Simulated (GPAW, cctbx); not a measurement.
## How far are the atoms of (GaN)1(AlN)1 from free atoms?

Aim: compute the bonding part of the density of (GaN)1(AlN)1, find which reflections carry it, and see how it biases an ordinary refinement.

The cell is a (GaN)1(AlN)1 superlattice along [001] of the zinc-blende type, started at the mean lattice constant and relaxed freely, with no substrate. All numbers below are calculated.

## 1. Find the equilibrium geometry

The density hangs on the geometry, so cell and atoms are relaxed first, with the symmetry held. The cutoff is set higher than for the density because stress converges slowly with plane waves.

Settings: GPAW 26.7.0, PBE, 900 eV, 7×7×5 k-points (along the axes of the calculation cell), Fermi–Dirac width 0.05 eV, BFGS to 0.03 eV/Å.

```text
cell
1.0
     3.164302846    0.000000000    0.000000000
     0.000000000    3.164302846    0.000000000
     0.000000000    0.000000000    4.475000000
Ga N Al
1 2 1
Direct
0.000000000 0.000000000 0.000000000
0.500000000 0.000000000 0.250000000
0.000000000 0.500000000 0.750000000
0.500000000 0.500000000 0.500000000
```

```console
$ OMP_NUM_THREADS=1 mpirun -n 4 gpaw python run.py > gpaw.log
```

```text
BFGS:    0      -26.835189        1.744873
BFGS:    1      -26.911109        1.085935
BFGS:    2      -26.962992        0.125047
BFGS:    3      -26.963687        0.102866
BFGS:    4      -26.964832        0.067152
BFGS:    5      -26.965260        0.036701
BFGS:    6      -26.965314        0.017744
cell  3.1872 3.1872 4.5026  90.00 90.00 90.00
volume 45.738 A^3, largest force 0.007 eV/A, largest stress 0.25 GPa
```

After 6 steps the volume has changed by +2.1 % and the energy by -0.130 eV; the largest stress left is 0.25 GPa. It took 22 s on 4 cores of Intel(R) Xeon(R) 6975P-C (Granite Rapids) (shared host), peak memory 0.88 GiB.

Relaxed structure: P-4m2 (no. 115), a = 3.1872 Å, b = 3.1872 Å, c = 4.5026 Å, α = 90.00°, β = 90.00°, γ = 90.00°.

```
atom  mult.    x    y       z
 Ga1      1    0    0       0
 Al1      1  1/2  1/2     1/2
  N1      2  1/2    0  0.2650
```

## 2. Density and charge transfer

X-rays see the whole electron density, so the PAW density is rebuilt with its core regions. Subtracting spherical free atoms from the same code cancels the cores and leaves the deformation density Δρ, the part due to bonding.

Settings: PBE, 550 eV, 8×8×6 k-points (along the axes of the calculation cell), Fermi–Dirac width 0.05 eV; primitive cell of 4 atoms.

```console
$ OMP_NUM_THREADS=1 mpirun -n 4 gpaw python run.py > gpaw.log
```

```text
|iter:   1|       0s |  -29.963299 | -0.21 |       |
|iter:   2|       1s |  -28.980640 | -1.64 | -0.56 |
|iter:   3|       1s |  -26.297347 | -0.39 | -0.62 |
...
|iter:   7|       2s |  -26.310146c| -5.88 | -3.04 |
|iter:   8|       2s |  -26.310147c| -7.40 | -3.91 |
|iter:   9|       2s |  -26.310147c| -7.64c| -4.62c|
```

```text
grid (36, 36, 50)  electrons 58.000  moved by bonding 1.236 e
deformation density beyond 0.5 A of the nuclei: max 0.337, min -0.112 e/A^3
atom        x       y       z   Voronoi charge  moment
Ga1    0.0000  0.0000  0.0000      0.471       0.00
Al2    0.5000  0.5000  0.5000      0.419       0.00
N 3    0.5000  0.0000  0.2650     -0.445       0.00
N 4    0.0000  0.5000  0.7350     -0.445       0.00
mean inner potential of superposed free atoms 18.419 V
total magnetic moment 0.000 muB
```

Deformation density in a plane through the shortest contact of the Al atom at the origin, in 0.01 e/Å³ (clipped at ±99); x from -1.6 to 3.5 Å, y from 2.4 down to -2.4 Å:

```text
  5   9   6   8   9   4  -1  -3  -3  -4  -4  -5  -6  -6  -5  -4
 20  27   .   .   8   6   0  -3  -3  -3  -3  -4  -4  -4  -5  -5
 21  29   .   .  16   8   0  -3  -3  -3  -3  -3  -4  -4  -4  -4
  8  13  19  30  23   9  -2  -4  -2  -1   0   0  -1  -2  -4  -4
 -1   4  10  15  10  -1  -7  -3   2   6   6   8   7   1  -2  -3
 -4  -4  -5  -4  -2   .  -6   2  16  17   .   8   7   4  -1  -3
 -5  -7 -10  -8   .   .   .   8  25   .   .   .   9   5  -1  -3
 -5  -6  -9  -9  -5   .  -6   2  16  18   .  32  18   7  -2  -4
 -4  -4  -5  -7  -8 -11 -10  -4   3   9  17  23  15   1  -5  -3
 -3  -4  -4  -4  -6  -7  -7  -5  -3  -1   0   2   0  -6  -7   1
 -3  -3  -3  -4  -4  -4  -5  -5  -5  -7 -10  -6   .   .  -2  11
 -3  -3  -3  -3  -3  -4  -4  -4  -5  -7 -10  -7   .   .  -3   9
 -4  -3  -2  -1  -1  -2  -4  -4  -4  -5  -7  -8  -8 -10  -9  -1
```

Atoms in or within 0.15 Å of the plane: Al (2.7, -1.8), Al (0.0, 0.0), N (1.9, 0.0), N (-0.7, 1.8) Å. Dots mark points within about 0.45 Å of a nucleus; large values next to them are atomic features.

N gains most (-0.45 e) and Ga loses most (+0.47 e); N is the most electronegative element, but the order of the others doesn't follow electronegativity. Such charges fall far short of formal ones, since overlapping free atoms already put density on their neighbours. Along the shortest contact from the Al atom at the map's origin, Al–N at 1.91 Å, Δρ is +0.18 e/Å³ at the midpoint; the highest value on the line, +0.33, lies at the edge of the range, 0.5 Å from N, and is an atomic rather than a bond feature: the build-up leans to one atom, as in a polar bond or on the flank of an anion. At the midpoints of other shortest contacts it is +0.10 (Ga–N, 1.99 Å), -0.05 (N–N, 3.09 Å), +0.03 (Ga–Al, 3.19 Å) and +0.01 (Ga–Ga, 3.19 Å) e/Å³. Point values carry grid noise of about 0.01 e/Å³. The run needed 9 iterations, 5.7 s.

## 3. Structure factors

The Fourier components of Δρ, added to those of the free atoms, give the static X-ray structure factors; the Mott–Bethe relation turns them into the Fourier components V of the potential that fast electrons feel.

```text
static structure factors of the conventional cell: F in electrons, V (Mott-Bethe) in volts
   h  k  l      d  |F| table  |F| free   |F| DFT   change   |V| free  |V| DFT  change %
   0  0  1  4.5026    16.181    16.175    16.028   -0.147     1.026    1.324     29.0
   1  0  0  3.1872    16.588    16.585    16.521   -0.064     1.441    1.506      4.5
   1  0  1  2.6014    35.730    35.714    35.919    0.205     7.182    6.967     -3.0
   1  1  0  2.2537    24.554    24.522    23.982   -0.540     2.788    3.063      9.9
   0  0  2  2.2513    24.700    24.667    24.145   -0.522     2.835    3.100      9.3
   1  1  1  2.0153    15.493    15.413    15.487    0.074     1.590    1.560     -1.9
   1  0  2  1.8388    14.309    14.219    14.250    0.031     1.375    1.355     -1.4
   2  0  0  1.5936    34.909    34.787    34.854    0.068     5.908    5.890     -0.3
   1  1  2  1.5928    34.789    34.666    34.733    0.067     5.869    5.852     -0.3
   2  0  1  1.5023    12.354    12.274    12.275    0.001     0.997    0.997      0.0
   0  0  3  1.5009    14.512    14.434    14.521    0.087     1.688    1.669     -1.2
   2  1  0  1.4254    12.512    12.442    12.533    0.091     1.132    1.113     -1.6
   2  1  1  1.3589    26.894    26.790    26.772   -0.018     3.655    3.664      0.2
   1  0  3  1.3578    26.846    26.742    26.730   -0.012     3.627    3.635      0.2
```

The largest X-ray change is -0.54 e on 110, 2.2 % of |F|. For electrons V goes as (Z − F)/g², so a change of F counts against Z − F, which is small at low angle and wherever the atoms' terms cancel: |V| of 001 moves by +29.0 % (1.03 to 1.32 V) against -0.9 % in |F|. The tabulated Hartree–Fock atoms differ from the free DFT atoms by up to 0.12 e, so the choice of reference atom matters too.

## 4. The functional ladder

The same geometry is run with other functionals, to see whether the bonding signal is larger than the spread between approximations. Free atoms are LDA for LDA and PBE otherwise. Any other changed setting is in the row's label.

| run | ΔF 110 (e) | ΔF 002 (e) | ΔF 101 (e) | q(N) (e) | moved (e) | time |
| --- | --- | --- | --- | --- | --- | --- |
| PBE | -0.540 | -0.522 | +0.205 | -0.445 | 1.236 | 5.7 s |
| LDA | -0.524 | -0.505 | +0.194 | -0.432 | 1.198 | 5.9 s |
| RPBE | -0.550 | -0.532 | +0.206 | -0.457 | 1.261 | 6 s |

At the base's settings ΔF(110) spans -0.550 to -0.524 e, a spread of 5 % of the PBE value; over the three listed reflections the spread is at most 6 %, so sign and size hold across the functionals. Times are from shared hosts.

## 5. Refining ordinary atoms against data with bonding

Routine crystallography fits spherical atoms. To see the bias, intensities are simulated from tabulated atoms plus the DFT change ΔF, so that bonding alone can misfit (1522 reflections of the full sphere, merged to the counts below, to 0.5 Å, 1.5 % proportional noise plus counting noise, assumed isotropic U as listed, Δρ smeared by the mean U) and refined with cctbx over different ranges.

| range | data | R1 | GooF | U Ga1 (true 0.006) | U Al1 (true 0.0079) | U N1 (true 0.0092) | largest shift (Å) | Δρ max, min (e/Å³) |
| --- | --- | --- | --- | --- | --- | --- | --- | --- |
| all data | 240 | 0.0043 | 1.04 | 0.0060 | 0.0079 | 0.0093 | 0.0011 | 0.13, -0.15 |
| low resolution, d > 0.84 | 58 | 0.0047 | 1.46 | 0.0058 | 0.0076 | 0.0093 | 0.0023 | 0.10, -0.16 |
| high order, d < 0.75 | 156 | 0.0041 | 0.86 | 0.0060 | 0.0079 | 0.0092 | 0.0010 | 0.14, -0.06 |
| occupancies free, d > 0.7 | 97 | 0.0043 | 1.14 | 0.0060 | 0.0078 | 0.0109 | 0.0013 | 0.09, -0.09 |

With all data GooF is 1.04, diluted by the many high-angle data; the misfit shows at low resolution; the top residual peak, near noise level, lies 0.51 Å from N and 1.40 Å from Al. No U is off by more than 3 s.u. at low resolution. With Ga1 held at 1 and the scale free, the other occupancies refine to Al1 0.999(0.003) and N1 1.043(0.009), on sites that are all full: they absorb part of the misfit, and only ratios to the fixed site mean anything.

## 6. Answer

Bonding moves 1.24 e in the primitive cell of (GaN)1(AlN)1 and changes the structure factors of the conventional cell in the table above by at most 0.54 e (110, 2.2 %). The shortest bond, Al–N, has Δρ = +0.18 e/Å³ at its midpoint, on a slope that rises towards one atom. At the base's settings ΔF(110) spans -0.550 to -0.524 e, a spread of 5 % of the PBE value; over the three listed reflections the spread is at most 6 %, so sign and size hold across the functionals. With all data GooF is 1.04, diluted by the many high-angle data. Limits: static density, frozen cores, no spin–orbit coupling.

[Outputs are excerpts: Python notices, other lines and further rows are left out; steps that failed or that the build refused (PBEsol, TPSS) are not shown.]

[Logs are printed without paths, hosts, clocks, repeated set-up lines and the standing remarks that a program may print on its own settings, such as how far it seeks lower states.]
